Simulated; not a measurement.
Consider linear Pd chain.

The cell holds 12 atoms: 12 Pd. Its edges and angles: a = 7.500 Å, b = 7.500 Å, c = 30.215 Å, α = 90.0°, β = 90.0°, γ = 90.0°. Vacuum lies along a and b. The structure's axis is c.

```xyz
12
Lattice="7.5000 0.0000 0.0000 0.0000 7.5000 0.0000 0.0000 0.0000 30.2154" Properties=species:S:1:pos:R:3
Pd    3.7500    3.7500    0.0000
Pd    3.7500    3.7500    2.4179
Pd    3.7500    3.7500    4.8359
Pd    3.7500    3.7500    7.2538
Pd    3.7500    3.7500    9.6718
Pd    3.7500    3.7500   12.0897
Pd    3.7500    3.7500   15.7077
Pd    3.7500    3.7500   18.1256
Pd    3.7500    3.7500   20.5436
Pd    3.7500    3.7500   22.9615
Pd    3.7500    3.7500   25.3795
Pd    3.7500    3.7500   27.7974
```

Method: DFT PBE, plane waves, PAW; transmission of a junction in a chain. Run with stretch of the bond 1.2 Å, cutoff 420 eV, 1×1×4 k-mesh, smearing width 0.05 eV, collinear spin, starting moments 0.24 0.24 0.24 0.24 0.24 0.24 0.24 0.24 0.24 0.24 0.24 0.24 μB. The run is spin-polarised. The program calls the step of the lead's Hamiltonian too large. The largest term of its error estimate for the conductance is 48 %.

What does the calculation give for the transmission against energy?

Each channel passes at most one electron wave, so a value between whole numbers means that at least one channel is partly reflected. At the Fermi level the transmission is 0.618 (spin up) and 0.480 (spin down).

Table of transmission by energy, zero at the Fermi level:

```
energy (eV)  spin up  spin down
      -2.00    0.131      0.108
      -1.90    0.146      0.120
      -1.79    0.162      0.132
      -1.69    0.176      0.147
      -1.58    0.188      0.164
      -1.48    0.197      0.182
      -1.37    0.204      0.196
      -1.23    0.221      0.197
      -1.12    0.248      0.187
      -1.02    0.282      0.177
      -0.92    0.365      0.174
      -0.84     1.62      0.169
      -0.81    0.556      0.173
      -0.70    0.955      0.200
      -0.60     1.21      0.279
      -0.56     1.24      0.330
      -0.49     1.10      0.513
      -0.39    0.741      0.865
      -0.28    0.601      0.914
      -0.18    0.668      0.598
      -0.07    0.651      0.330
      -0.01    0.619      0.470
       0.07    0.595      0.614
       0.17    0.583      0.988
       0.28    0.598      0.590
       0.38    0.646      0.664
       0.48    0.705      0.687
       0.59    0.753      0.701
       0.69    0.787      0.714
       0.80    0.808      0.729
       0.91    0.821      0.744
       1.01    0.828      0.759
       1.11    0.835      0.774
       1.22    0.841      0.789
       1.36    0.853      0.808
       1.47    0.863      0.821
       1.57    0.875      0.835
       1.68    0.886      0.847
       1.78    0.898      0.860
       1.89    0.909      0.871
       1.99    0.919      0.882
```

Run time: 39 s on 4 threads of AMD EPYC 9R45 (Zen 5), shared host (SCF, transmission and DOS, PBE, spin-polarised, Pd, 12 atoms, k-mesh 1×1×4, cutoff 420 eV).

[Logs are printed without paths, hosts, clocks, repeated set-up lines and the standing remarks that a program may print on its own settings, such as how far it seeks lower states.]

[Hosts, paths, dates, database ids (printed as entryN), source tags and the programs' standing remarks are cut or masked in the printed files.]
